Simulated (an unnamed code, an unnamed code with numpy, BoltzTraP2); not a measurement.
## LuAlAs2 (invented, CuAu-ordered zincblende type): Seebeck coefficient, 600 K against p-type doping, fitted and tested on a withheld row

System: LuAlAs2 (invented, CuAu-ordered zincblende type), 1 Al, 1 Lu and 2 As in the cell, space group P-4m2. Cell as run: a = 4.112, b = 4.112, c = 6.145 Å, angles 90.0, 90.0, 90.0°, 4 atoms. From the study “Band extrema and thermoelectric coefficients of LuAlAs2 (invented, CuAu-ordered zincblende type)”.

Method: DFT LDA, scalar-relativistic, plane waves, PAW (unnamed code). Settings shared by all rows: cutoff 420 eV. Semilocal functionals usually give gaps that are too small, and light masses that are too light along with them. Spin–orbit coupling is left out, which can shift and split bands of the heavier elements. The structure was built on a prototype and is not known to exist; its stability against other structures was not tested.

Boltzmann transport in rigid bands with a constant relaxation time, without phonon drag. Mean of the diagonal.

Results; the value marked ? is withheld:

```tsv
p-type doping (cm⁻³)	Seebeck coefficient, 600 K (μV/K)
1.000e17	18.1
1.000e18	633.4
3.000e18	582.7
1.000e19	484.5
3.000e19	391.3
1.000e20	?
3.000e20	205.3
1.000e21	128.5
```

What Seebeck coefficient, 600 K should the row at p-type doping = 1.000e20 cm⁻³ hold? Fit a suitable law to the other rows.

**Law.** For a non-degenerate semiconductor the Seebeck coefficient moves by (k/e) ln 10 = 198 μV/K for each decade of carriers, a straight line in log10 n. Only rows with |S| over 200 μV/K (a picked bound, near the onset of degeneracy) and past any maximum of |S| are used. In symbols, S = c0 + c1 log10 n, with Seebeck coefficient, 600 K in μV/K.

**Fit.** Least squares on 4 rows: the means are 19.3578 for log10 n and 415.95 for the value; the sums about the means are Sxx = 2.17065 and Sxy = -410.098. So c1 = Sxy/Sxx = -188.929 and c0 = 415.95 − c1 × 19.3578 = 4073.19.

```tsv
p-type doping (cm⁻³)	log10 n	computed	fit	computed − fit
3.000e18	18.477	582.7	582.35	0.35
1.000e19	19	484.5	483.54	0.96
3.000e19	19.477	391.3	393.42	-2.12
3.000e20	20.477	205.3	204.49	0.81
```

The slope is -189 μV/K a decade, 95 % of the non-degenerate 198.

**Prediction.** At p-type doping = 1.000e20 cm⁻³, log10 n = 20, so the law predicts 294.61 μV/K. The computed value is 290.9 μV/K, 3.71 below the prediction (1.3 % of it). The row lies between fitted rows, so this is an interpolation. The miss is 3 times the rms residual of the fit, 1.24.

Wall times in the study that this comes from, which may hold more runs than are used here (unnamed code, LDA, LuAlAs2, 4 atoms, cutoff 420 eV), all on 2 threads of Arm Neoverse V2, shared host:

| run | k-mesh | dense mesh | runs | wall time |
| --- | --- | --- | --- | --- |
| SCF | 4×4×4 | – | 1 | 3.6 s |
| cell relaxation | 4×4×4 | – | 1 | 26 s |
| cell relaxation | 8×8×6 | – | 2 | 52 to 60 s each |
| SCF, dense-mesh levels and bands, from a saved state | 8×8×6 | 14×14×10 | 1 | 44 s |
| SCF and states at listed k-points, from a saved state | 8×8×6 | – | 3 | 13 to 49 s each |

[Launcher and loader lines and one remark on files are left out of these logs.]

[Logs are printed without paths, hosts, clocks, repeated set-up lines and the standing remarks that a program may print on its own settings, such as how far it seeks lower states.]

[Hosts, paths, dates, database ids (printed as entryN), source tags and the programs' standing remarks are cut or masked in the printed files.]
